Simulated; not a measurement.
# Stack of 1T-CaCl2 under WGe2As4, shifted by two thirds of the diagonal in a perpendicular field, part 2 of 4

Wanted: the out-of-plane response of the stack of 1T-CaCl2 under WGe2As4, shifted by two thirds of the diagonal. A positive field points along +c.

Plane-wave DFT, PBE-D3(BJ), built-in PAW.

So far. Step 2 (Relaxing the slab): The lattice constant a goes from 3.746 to 3.703 Å.

**3. Single point, field 0, start network**

A sawtooth potential applies the field, turning back in the middle of the vacuum. With the dipole correction the typed value is the field outside the slab. The induced dipole is small, so the SCF threshold is tight.

The cell differs from the one that the last finished run ended in (c 62.376 → 34.400 Å).

File input.yaml:

```yaml
crystal:
  lattice:
    - [3.703173957, 0.0, 0.0]
    - [-1.8515869785, 3.2070427214, 0.0]
    - [0.0, 0.0, 34.4000600768]
  atoms:
    - { symbol: Cl, position: [0.6666666667, 0.3333333333, 0.2616274501] }
    - { symbol: Ca, position: [0.0, 0.0, 0.3080224595] }
    - { symbol: Cl, position: [0.3333333333, 0.6666666667, 0.3542493016] }
    - { symbol: As, position: [0.6666666667, 0.3333333333, 0.4453208328] }
    - { symbol: Ge, position: [0.0, 0.0, 0.4790257741] }
    - { symbol: As, position: [0.0, 0.0, 0.5497845828] }
    - { symbol: W, position: [0.6666666667, 0.3333333333, 0.5917722762] }
    - { symbol: As, position: [0.0, 0.0, 0.6337640487] }
    - { symbol: Ge, position: [0.0, 0.0, 0.7045619851] }
    - { symbol: As, position: [0.6666666667, 0.3333333333, 0.7383725499] }
kpoints:
  mp_grid: { grid: [12, 12, 1] }
  band_path:
    path: [[0, 0, 0], [0.5, 0, 0], [0.33333333, 0.33333333, 0], [0, 0, 0]]
    npoints: 16
hamiltonian:
  xc: pbe
  dispersion: d3bj
scf:
  occupations: { method: fermi_dirac, width: 0.05 }
  convergence: { dr2_threshold: 1.0e-10 }
efield:
  axis: 3
  dipole_correction: true
  ramp_position: 0.97
  ramp_width: 0.06
  amplitude: 0
output:
  dos: { projected: true, e_range: [-6, 5] }
  bader: true
  write_potential: true
  write_density: true
  volumetric_format: npy
  elf: true
```

The run is started by

```console
dft run input.yaml --threads 4 --pin off --max-ram 12288MiB --backend cpu --events-out ev --progress --plain --runs-dir out
```

Numbers of over 12 decimals in the logs are rounded to 6 here.

Log:

```text
[...]
Crystal: 10 atoms, lattice volume = 408.543 Å³
Basis set: ecut = 420 eV, 8011 PW (Γ)
Bands: 76, of which v1, the nominal top of the filled ones, is band 63 counted from 1 (62 counted from 0)
Symmetry: 6 space group operations
[...]
k-points: 19 of 144 (time reversal used)
[...]
SCF iter   1: F=—  HF=-42385.024828 eV  |F-HF|=—  |Δ(HF+E_count)|=         —  Δρ=3.81e-3  dr2=6.59e-1  ethr=1.77e-3  p=0.048 e·Å  D=2.15e-2 V/Å  ΔV_dip=-0.74 eV  dr2_dipole=1.20e-2  V_vac-E_F(+/−)=5.11/5.85 eV  ⟨swp⟩=10.4  Hψ=6426  notcnv=0  defer=25
efield: sawtooth ramp at fractional position 0.9700 (set: `efield.ramp_position`, or a place that a band, a saddle search or an elastic batch's reference lends), width 0.0600; the density the first Hamiltonian is built on has a dipole p = 0.048 e·Å; the dipole correction subtracts the counter field D = 2.15e-2 V/Å, which shifts the + side's vacuum level by -0.74 eV against the − side's; the planar-averaged density in the ramp window peaks in size at 2.3e-5 e/Å³
[...]
SCF iter   2: F=—  HF=-42386.267089 eV  |F-HF|=—  |Δ(HF+E_count)|=    1.24e0  Δρ=2.20e-2  dr2=8.73e1  ethr=5.23e-4  p=-0.139 e·Å  D=-6.15e-2 V/Å  ΔV_dip=2.12 eV  dr2_dipole=3.25e1  V_vac-E_F(+/−)=4.11/1.99 eV  ⟨swp⟩=7.8  Hψ=3126  notcnv=0  defer=93  recentre
[...]
SCF iter  19: F=-42384.956815 eV  HF=-42384.956815 eV  |F-HF|=2.18e-10  |Δ(HF+E_count)|=  1.53e-10  Δρ=5.53e-8  dr2=9.17e-12  ethr=1.00e-12  p=-0.010 e·Å  D=-4.51e-3 V/Å  ΔV_dip=0.15 eV  dr2_dipole=2.82e-14  V_vac-E_F(+/−)=4.62/4.47 eV  ⟨swp⟩=15.6  Hψ=5118  notcnv=0
the search or the solves at the SCF's close seem to have found levels that the self-consistency loop had missed (the run counts 1). By its estimate they hold under 1e-12 electrons; where the run keeps them, the occupations were computed again with them
SCF 1 converged in 19 iterations: F = -42384.956815 eV  dr2 = 9.17e-12
[...]
NSCF: frozen V_eff on 49 k-points
efield: sawtooth ramp at fractional position 0.9700 (kept from the solve that this one continues, or follows in the run), width 0.0600; the density the first Hamiltonian is built on has a dipole p = -0.010 e·Å; the dipole correction subtracts the counter field D = -4.51e-3 V/Å, which shifts the + side's vacuum level by +0.15 eV against the − side's; the planar-averaged density in the ramp window peaks in size at 1.0e-5 e/Å³
WARN: The output density's exchange-correlation potential varies sharply where the density is thin. Do not read a vacuum level from v_tot or v_xc, or from such a field of the output density. On a cell that repeats whose density bears no net charge and no dipole along the vacuum's axis use v_es (v_loc + v_h of the components); under efield.dipole_correction with no amplitude use v_es + v_field, which holds any externa [...]
SCF converged after 19 iterations
Free energy (F): -42384.956815 eV
[...]
Internal energy: -42384.956168 eV  (E = F + TS)
E sigma→0 (E₀):  -42384.956492 eV
Entropy (-TS):   -0.000647 eV (-0.065 meV/atom)
Fermi energy:    3.045338 eV
Dipole field:    D = -0.004505 V/Å  (p = -0.010171 e·Å, saw-weighted, corrected)
Work function:   Φ+ = 4.6230 eV   Φ− = 4.4680 eV
Levels:          The Fermi level and band energies are counted from a zero that moves with the ramp; work functions are not
[...]
--- Band table (eV; the first three rows and the last of 19) ---
  k-point 0: bands = [... 59 lower, 2.3640, 2.4243, 2.4243, 2.8204, 4.5551, 4.6015, 5.5666, 5.5741, ... 9 higher]
  k-point 1: bands = [... 59 lower, 2.0488, 2.1763, 2.2437, 2.8157, 4.9863, 5.0501, 5.4783, 5.5838, ... 9 higher]
  k-point 2: bands = [... 59 lower, 1.7589, 1.8391, 1.9692, 2.6086, 4.7313, 4.7845, 5.3143, 5.4307, ... 9 higher]
  k-point 18: bands = [... 59 lower, 0.2586, 1.0561, 1.7867, 2.6753, 3.2416, 3.6088, 4.6557, 4.8326, ... 9 higher]
--- Bader charges: 10 sites ---
  site symbol  charge [e]  shift [e]
     0     Cl     -0.7489     0.0001
     1     Ca      1.4954     0.0002
     2     Cl     -0.7601     0.0001
     3     As     -0.2776     0.0002
     4     Ge      0.4031     0.0003
     5     As     -0.5418     0.0004
     6      W      0.8597     0.0007
     7     As     -0.5414     0.0004
     8     Ge      0.4033     0.0002
     9     As     -0.2918     0.0002
  estimated error of the sums over rays = 8.2e-4 e
```

Elapsed: 55 s, on 4 threads of Intel Xeon Platinum 8375C at 2.90GHz (Ice Lake), shared host; peak memory 1.7 GiB.

The column dr2 measures how far the density is from self-consistency, as an energy; F and HF (Harris–Foulkes) agree once it is small.

This step gave:

| Quantity | Value |
| --- | --- |
| energy at zero smearing | -42384.9565 eV |
| dipole along the normal | -0.01017 e·Å |
| gap along the path | 0.4057 eV |
| smallest direct gap along the path | 0.5663 eV |
| step between the vacuum levels | 0.1550 eV |
| ionisation energy, upper face | 4.832 eV |
| electron affinity, upper face | 4.427 eV |
| ionisation energy, lower face | 4.677 eV |
| gap, the smaller of path and mesh | 0.4057 eV |

Running mean over a fixed 2.7 Å (it still follows the layers) of the planar mean; the ramp of the sawtooth is left out. The electron's electrostatic potential energy less the Fermi level by z:

z (Å), electron's electrostatic potential energy less the Fermi level (eV) and a bar from the least value:
```
        4       4.47 ##############################
        5       4.47 ##############################
        6       4.45 ##############################
        7       3.98 ############################
        8       0.50 ####################
        9      -3.26 ##########
       10      -6.99 #
       11      -6.96 #
       12      -4.34 ########
       13      -0.55 #################
       14       1.04 #####################
       15      -2.09 #############
       16      -4.68 #######
       17      -3.49 ##########
       18      -1.44 ###############
       19      -4.05 ########
       20      -7.41 
       21      -6.97 #
       22      -2.62 ############
       23      -1.89 ##############
       24      -3.77 #########
       25      -4.49 #######
       26      -0.71 #################
       27       2.75 #########################
       28       4.45 ##############################
       29       4.61 ##############################
       30       4.62 ##############################
       31       4.62 ##############################
```

The density of states has structure finer than the step of the table below, so its rows give means over 0.25 eV, whole bins alone (the curve runs from -6 to 2.19 eV). Peaks (eV: height): -5.420: 21.4, -4.950: 21.6, -4.810: 13.9, -4.540: 16.2, -4.430: 16.7, -4.320: 14.2, 1.610: 14.6.

Table of density of states by energy, zero at the Fermi level of the run, which the smearing sets inside the gap; means over each step:

```csv
energy (eV),density of states (states/eV a cell)
-5.75,3.87
-5.50,8.84
-5.25,4.39
-5.00,10.4
-4.75,10.8
-4.50,13.1
-4.25,10.7
-4.00,5.46
-3.75,4.34
-3.50,3.31
-3.25,4.37
-3.00,5.04
-2.75,6.02
-2.50,7.94
-2.25,5.17
-2.00,7.97
-1.75,6.66
-1.50,4.53
-1.25,3.22
-1.00,4.90
-0.75,2.54
-0.50,1.21
-0.25,0.453
0.00,0
0.25,0.691
0.50,1.58
0.75,3.02
1.00,2.69
1.25,3.07
1.50,5.86
1.75,7.84
2.00,7.16
```

Projected DOS per atom over height of the atomic layer and energy from the Fermi level. Layers: Cl Ca Cl As Ge As W As Ge As from below.

Ten even steps from '_' (0.00 states/eV) to '@' (4.15 states/eV), each cell a mean:
```
______......--......
______......==......
____________--______
____________--______
____________::______
____________________
____________________
____________::______
______..____++____..
______..__......__..
______::..::--::..::
______::..::--::..::
______::..::::::..::
______....::::::..::
______......::......
______..__....____..
::__::____......__..
@@__%%..............
@@__@@____........__
==__==__..::..::____
**__**______________
::__--______________
```
Columns: height of the atomic layer (Å) from 9 to 25.4 (not evenly spaced); rows upwards: energy from the Fermi level (eV) from -5.96 to 2.14.

The electronic bands at the labelled points (eV, zero at the Fermi level of the run, which the smearing sets inside the gap):

```
  point  band 60  band 61  band 62  band 63  band 64  band 65  band 66  band 67
      Γ    -0.68    -0.62    -0.62    -0.23     1.51     1.56     2.52     2.53
halfway    -1.69    -1.64    -1.37    -0.80     1.30     1.53     1.85     1.93
      M    -2.28    -2.08    -1.38    -1.26     0.89     1.08     1.12     1.22
halfway    -2.47    -2.07    -1.59    -0.81     0.45     0.84     1.63     1.86
      K    -2.79    -1.99    -1.26    -0.37     0.20     0.56     1.61     1.79
halfway    -2.13    -1.91    -1.36    -0.90     1.32     1.66     2.00     2.25
      Γ    -0.68    -0.62    -0.62    -0.23     1.51     1.56     2.52     2.53
```

Electrostatic potential energy in the ca plane at fractional y = 1.000, with atoms of Ca and Ge and As within 0.2 Å of it. With pseudopotentials it is smooth inside the atoms' cores, unlike the true potential.

Ten even steps from '0' (-35 eV) to '9' (8 eV), each cell a mean:
```
99999999999999999999873000268999999998510026
99999999999999999999986212578999999998742247
99999999999999999999988766789999999998876788
99999999999999999999888888888999999988888999
99999999999999999998889888988899999987789999
99999999999999999998888888888899999987889999
99999999999999999999988777889999999988888889
99999999999999999999987544689999999998864468
99999999999999999999874000378999999998620037
99999999999999999999872000168999999998400015
```
Columns run along c (16.0 Å, from fractional 0.05 to 0.52 of the cell; values clipped at the 3rd and 97th percentile), rows up along a (3.7 Å). Atoms in or near the plane, at fractional coordinates: Ca at (0.31, 0.00), Ge at (0.48, 0.00).

ELF in the ca plane at fractional y = 1.000, with atoms of Ca and Ge and As within 0.2 Å of it. It is the smooth field of the valence electrons, not physical close to the nuclei.

Ten even steps from '0' (0.00) to '9' (0.85), each cell a mean:
```
00000000000599995000000001232002587423643464
00000001110179961011000012454334577666753467
00000024564113311465200135566554445678742368
00000146888620025888510267666643112455422235
00000257999840147998610377665531000122112112
00000257899730037998510267666542101244212123
00000135776311113677400156667654324677532247
00000012332137741233100023465444566777753477
00000000000399993000000001343113587545653465
00000000000699996000000001232002587322542353
```
Columns run along c (16.0 Å, from fractional 0.17 to 0.63 of the cell), rows up along a (3.7 Å). Atoms in or near the plane, at fractional coordinates: Ca at (0.31, 0.00), Ge at (0.48, 0.00), As at (0.55, 0.00).

Valence density in the ca plane at fractional y = 1.000, with atoms of Ca and Ge and As within 0.2 Å of it. It is the smooth field of the valence electrons, not physical close to the nuclei.

Ten steps, logarithmic in the rise over the least value, from '0' (0 e/Å³) to '9' (39 e/Å³), each cell a mean:
```
10000000000148841126873111268731126862100000
00000000000123321113432111134321113321000000
00000000000111100001111111111110001111100000
01100000001110000000011111110000000011110000
11110000011110000000000111100000000001110000
11100000001110000000000111100000000011110000
00000000001111000000111111111100000111100000
00000000000112210012221111122211011221100000
00000000000136531124652111246531125642100000
10000000000159952137984111269842138972100000
```
Columns run along c (16.0 Å, from fractional 0.34 to 0.80 of the cell), rows up along a (3.7 Å). Atoms in or near the plane, at fractional coordinates: Ge at (0.48, 0.00), As at (0.55, 0.00), As at (0.63, 0.00), Ge at (0.70, 0.00).

The gap is 0.41 eV, with the valence edge 4.83 eV and the conduction edge 4.43 eV under the upper vacuum level. Spin-orbit coupling, left out in this run, matters for the bands of elements this heavy.

**4. Single point, field 0.05 V/Å**

Edit input.yaml of step 3 so:

```diff
@@ -32,6 +32,4 @@
   ramp_width: 0.06
-  amplitude: 0
+  amplitude: 0.05
 output:
-  dos: { projected: true, e_range: [-6, 5] }
-  bader: true
   write_potential: true
@@ -39,2 +37 @@
   volumetric_format: npy
-  elf: true
```

Log:

```text
[...]
Crystal: 10 atoms, lattice volume = 408.543 Å³
Basis set: ecut = 420 eV, 8011 PW (Γ)
Bands: 76, of which v1, the nominal top of the filled ones, is band 63 counted from 1 (62 counted from 0)
Symmetry: 6 space group operations
[...]
k-points: 19 of 144 (time reversal used)
[...]
k-point 0: bands = [... 59 lower, 2.3968, 2.4719, 2.4719, 2.8599, 4.5910, 4.6450, 5.5203, 5.6138, ... 9 higher]
  k-point 1: bands = [... 59 lower, 2.0892, 2.2099, 2.2905, 2.8555, 5.0215, 5.0911, 5.5006, 5.5624, ... 9 higher]
  k-point 2: bands = [... 59 lower, 1.7938, 1.8847, 2.0094, 2.6486, 4.7736, 4.8209, 5.2708, 5.4700, ... 9 higher]
  k-point 18: bands = [... 59 lower, 0.2984, 1.0960, 1.8274, 2.7155, 3.2818, 3.6488, 4.6958, 4.8717, ... 9 higher]
[key lines of the parts left out:]
SCF converged after 16 iterations
Free energy (F): -42384.957636 eV
Fermi energy:    3.085335 eV
Dipole field:    D = 0.019043 V/Å  (p = 0.042995 e·Å, saw-weighted, corrected)
```

Run time: 31 s. Hardware: 4 threads; peak memory 1.5 GiB; 2 min of CPU time.

The dipole is 0.0430 e·Å, 0.0532 e·Å from its value without field, and the gap 0.406 eV.

**5. Single point, field -0.05 V/Å**

Edit input.yaml of step 4 so:

```diff
@@ -32,3 +32,3 @@
   ramp_width: 0.06
-  amplitude: 0.05
+  amplitude: -0.05
 output:
```

Log:

```text
[...]
Crystal: 10 atoms, lattice volume = 408.543 Å³
Basis set: ecut = 420 eV, 8011 PW (Γ)
Bands: 76, of which v1, the nominal top of the filled ones, is band 63 counted from 1 (62 counted from 0)
Symmetry: 6 space group operations
[...]
k-points: 19 of 144 (time reversal used)
[...]
k-point 0: bands = [... 59 lower, 2.3283, 2.3792, 2.3792, 2.7807, 4.5110, 4.5655, 5.5339, 5.5339, ... 9 higher]
  k-point 1: bands = [... 59 lower, 2.0080, 2.1399, 2.1993, 2.7758, 4.9438, 5.0144, 5.4427, 5.5948, ... 9 higher]
  k-point 2: bands = [... 59 lower, 1.7215, 1.7957, 1.9288, 2.5684, 4.6848, 4.7512, 5.3574, 5.3914, ... 9 higher]
  k-point 18: bands = [... 59 lower, 0.2184, 1.0159, 1.7461, 2.6349, 3.2012, 3.5685, 4.6154, 4.7927, ... 9 higher]
[key lines of the parts left out:]
SCF converged after 16 iterations
Free energy (F): -42384.958653 eV
Fermi energy:    3.005175 eV
Dipole field:    D = -0.028054 V/Å  (p = -0.063339 e·Å, saw-weighted, corrected)
```

Run time: 31 s. Hardware: 4 threads; peak memory 1.5 GiB.

The dipole is -0.0633 e·Å, -0.0532 e·Å from its value without field, and the gap 0.405 eV.

**6. Atoms held, field 0.1 V/Å**

Edit input.yaml of step 5 so:

```diff
@@ -30,5 +30,5 @@
   dipole_correction: true
-  ramp_position: 0.97
-  ramp_width: 0.06
-  amplitude: -0.05
+  ramp_position: 0.9677
+  ramp_width: 0.0695
+  amplitude: 0.1
 output:
```

Log:

```text
[...]
Crystal: 10 atoms, lattice volume = 408.543 Å³
Basis set: ecut = 420 eV, 8011 PW (Γ)
Bands: 76, of which v1, the nominal top of the filled ones, is band 63 counted from 1 (62 counted from 0)
Symmetry: 6 space group operations
[...]
k-points: 19 of 144 (time reversal used)
[...]
k-point 0: bands = [... 59 lower, 2.4231, 2.5159, 2.5159, 2.8946, 4.6159, 4.6887, 5.4685, 5.6481, ... 9 higher]
  k-point 1: bands = [... 59 lower, 2.1244, 2.2369, 2.3339, 2.8904, 5.0449, 5.1317, 5.4802, 5.5672, ... 9 higher]
  k-point 2: bands = [... 59 lower, 1.8220, 1.9269, 2.0443, 2.6837, 4.8052, 4.8569, 5.2227, 5.5037, ... 9 higher]
  k-point 18: bands = [... 59 lower, 0.3329, 1.1308, 1.8634, 2.7506, 3.3170, 3.6836, 4.7309, 4.9052, ... 9 higher]
[key lines of the parts left out:]
SCF converged after 16 iterations
Free energy (F): -42384.961115 eV
Fermi energy:    3.120312 eV
Dipole field:    D = 0.042592 V/Å  (p = 0.096162 e·Å, saw-weighted, corrected)
```

The job ended after 32 s (4 threads; peak memory 1.5 GiB; 2.1 min of CPU time).

The dipole is 0.0962 e·Å, 0.106 e·Å from its value without field, and the gap 0.407 eV.

**7. Atoms held, field 0.2 V/Å**

Edit input.yaml of step 6 so:

```diff
@@ -32,3 +32,3 @@
   ramp_width: 0.0695
-  amplitude: 0.1
+  amplitude: 0.2
 output:
```

Log:

```text
[...]
Crystal: 10 atoms, lattice volume = 408.543 Å³
Basis set: ecut = 420 eV, 8011 PW (Γ)
Bands: 76, of which v1, the nominal top of the filled ones, is band 63 counted from 1 (62 counted from 0)
Symmetry: 6 space group operations
[...]
k-points: 19 of 144 (time reversal used)
[...]
k-point 0: bands = [... 59 lower, 2.4782, 2.6105, 2.6105, 2.9688, 4.6629, 4.7863, 5.3668, 5.6487, ... 9 higher]
  k-point 1: bands = [... 59 lower, 2.1989, 2.2929, 2.4275, 2.9651, 5.0793, 5.2239, 5.4054, 5.5405, ... 9 higher]
  k-point 2: bands = [... 59 lower, 1.8802, 2.0185, 2.1185, 2.7587, 4.8584, 4.9434, 5.1340, 5.5734, ... 9 higher]
  k-point 18: bands = [... 59 lower, 0.4057, 1.2046, 1.9407, 2.8252, 3.3917, 3.7573, 4.8057, 4.9744, ... 9 higher]
[key lines of the parts left out:]
SCF converged after 16 iterations
Free energy (F): -42384.976048 eV
Fermi energy:    3.194931 eV
Dipole field:    D = 0.089691 V/Å  (p = 0.202501 e·Å, saw-weighted, corrected)
```

The job ended after 32 s (4 threads; peak memory 1.5 GiB; 2.1 min of CPU time).

The dipole is 0.203 e·Å, 0.213 e·Å from its value without field, and the gap 0.407 eV.

**8. Single point, field 0.3 V/Å**

Edit input.yaml of step 7 so:

```diff
@@ -30,6 +30,8 @@
   dipole_correction: true
-  ramp_position: 0.9677
-  ramp_width: 0.0695
-  amplitude: 0.2
+  ramp_position: 0.9656
+  ramp_width: 0.0737
+  amplitude: 0.3
 output:
+  dos: { projected: true, e_range: [-6, 5] }
+  bader: true
   write_potential: true
@@ -37 +39,2 @@
   volumetric_format: npy
+  elf: true
```

Log:

```text
[...]
Crystal: 10 atoms, lattice volume = 408.543 Å³
Basis set: ecut = 420 eV, 8011 PW (Γ)
Bands: 76, of which v1, the nominal top of the filled ones, is band 63 counted from 1 (62 counted from 0)
Symmetry: 6 space group operations
[...]
k-points: 19 of 144 (time reversal used)
[...]
--- Bader charges: 10 sites ---
  site symbol  charge [e]  shift [e]
     0     Cl     -0.7569     0.0001
     1     Ca      1.4950     0.0002
     2     Cl     -0.7563     0.0001
     3     As     -0.2954     0.0002
     4     Ge      0.4054     0.0003
     5     As     -0.5408     0.0004
     6      W      0.8598     0.0007
     7     As     -0.5424     0.0004
     8     Ge      0.4011     0.0002
     9     As     -0.2693     0.0002
  estimated error of the sums over rays = 7.8e-4 e
[key lines of the parts left out:]
SCF converged after 16 iterations
Free energy (F): -42385.001617 eV
Fermi energy:    3.268747 eV
Dipole field:    D = 0.136808 V/Å  (p = 0.308878 e·Å, saw-weighted, corrected)
```

The job ended after 54 s (4 threads; peak memory 1.7 GiB).

The dipole is 0.309 e·Å, 0.319 e·Å from its value without field, and the gap 0.406 eV.

[end of part 2 of 4]

[Logs are printed without paths, hosts, clocks, repeated set-up lines and the standing remarks that a program may print on its own settings, such as how far it seeks lower states.]

[Hosts, paths, dates, database ids (printed as entryN), source tags and the programs' standing remarks are cut or masked in the printed files.]

[Maps of the electrostatic potential energy from the program leave out the sawtooth potential of an applied field or a dipole correction, so their vacuum need not be flat; planar profiles and work functions include it.]
